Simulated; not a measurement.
## Zn/BN/Cu: the effect of an inserted layer: layer spacing of the electrode, 2 atoms, electrode Zn hcp(0001)

PBE DFT, plane waves, PAW files.

The structure is hexagonal, space group P6_3/mmc (No. 194). The conventional cell has a = 2.613 Å, b = 2.613 Å, c = 5.011 Å, α = 90.00°, β = 90.00°, γ = 120.00°. Nearest to Zn lie 12 Zn at 2.61 to 2.92 Å.

Step by step:

```tsv
step	energy less that of the first step (eV)	largest force component (eV/Å)	pressure (GPa)	volume (Å³)
1	0.0000	0.0000	2.51	29.63
2	-0.0042	0.0000	1.66	30.09
3	-0.0048	0.0000	1.20	30.38
4	-0.0048	0.0000	1.15	30.41
5*	-0.0053	0.0000	1.15	30.41
```

Relaxation steps marked * repeat the geometry before them on a plane-wave basis chosen anew for their cell, so energy and pressure can jump there.

The run keeps the 24 symmetry operations that it works with, so distortions that break them were not tested.

```tsv
conventional cell, symmetrised	before	after	change
a (Å)	2.613	2.613	+0.0 %
b (Å)	2.613	2.613	+0.0 %
c (Å)	5.011	5.143	+2.6 %
volume (Å³/atom)	14.82	15.20	+2.6 %
```

Final coordinates:

```xyz
2
Lattice="2.6130 0.0000 0.0000 -1.3065 2.2629 0.0000 0.0000 0.0000 5.1427" Properties=species:S:1:pos:R:3 pbc="T T T"
Zn    0.0000    0.0000    0.0000
Zn    0.0000    1.5086    2.5713
```

This step gave:

```yaml
free_energy: -6638.0684 eV
fermi_energy: 10.92 eV
pressure: 1.152 GPa
```

Q: Write an input that reproduces this.

The system, level and task follow from the heading and the kind of results. Meshes, cutoffs and thresholds can't be read from the results; these are the ones that the run used.

Contents of input.yaml:

```yaml
crystal:
  lattice:
    - [2.613, 0.0, 0.0]
    - [-1.3065, 2.2629243801, 0.0]
    - [0.0, 0.0, 5.0112236842]
  atoms:
    - { symbol: Zn, position: [0.0, 0.0, 0.0] }
    - { symbol: Zn, position: [0.3333333333, 0.6666666667, 0.5] }
kpoints:
  mp_grid: { grid: [18, 18, 6] }
scf:
  occupations: { method: fermi_dirac, width: 0.1 }
  max_iter: 150
hamiltonian:
  xc: pbe
relax:
  f_tol: 0.01
  max_steps: 40
  cell: { fix: [a, b, angles] }
```

Started as:

```console
$ dft run input.yaml --threads 4 --pin off --max-ram 12288MiB --backend cpu --events-out ev --progress --plain --runs-dir out
```

Measured cost of this study's runs, whether or not they are used above (PBE, cutoff 420 eV), all on 4 threads of Arm Neoverse V2, shared host:

| run | formula | atoms | k-mesh | wall time |
| --- | --- | --- | --- | --- |
| cell relaxation | Zn | 2 | 18×18×6 | 3.7 s |
| cell relaxation | Cu | 3 | 18×18×5 | 7.6 s |
| relaxation of atoms | ZnCuBN | 16 | 12×12×1 | 60 s |
| SCF, transmission and DOS | Zn11Cu8B4N4 | 27 | 12×12×1 | 2.2 min |
| SCF and transmission | Zn11Cu8B4N4 | 27 | 12×12×1 | 1.9 min |
| relaxation of atoms | AlZn2Cu2B2N2 | 18 | 12×12×1 | 2.6 min |
| SCF, transmission and DOS | Al2Zn11Cu8B4N4 | 29 | 12×12×1 | 2.3 min |
| SCF and transmission | Al2Zn11Cu8B4N4 | 29 | 12×12×1 | 2.1 min |
| relaxation of atoms | TaZn4Cu4B4N4 | 17 | 12×12×1 | 71 s |
| SCF, transmission and DOS | TaZn11Cu8B4N4 | 28 | 12×12×1 | 2.6 min |
| SCF and transmission | TaZn11Cu8B4N4 | 28 | 12×12×1 | 2.4 min |

[Logs are printed without paths, hosts, clocks, repeated set-up lines and the standing remarks that a program may print on its own settings, such as how far it seeks lower states.]

[Hosts, paths, dates, database ids (printed as entryN), source tags and the programs' standing remarks are cut or masked in the printed files.]
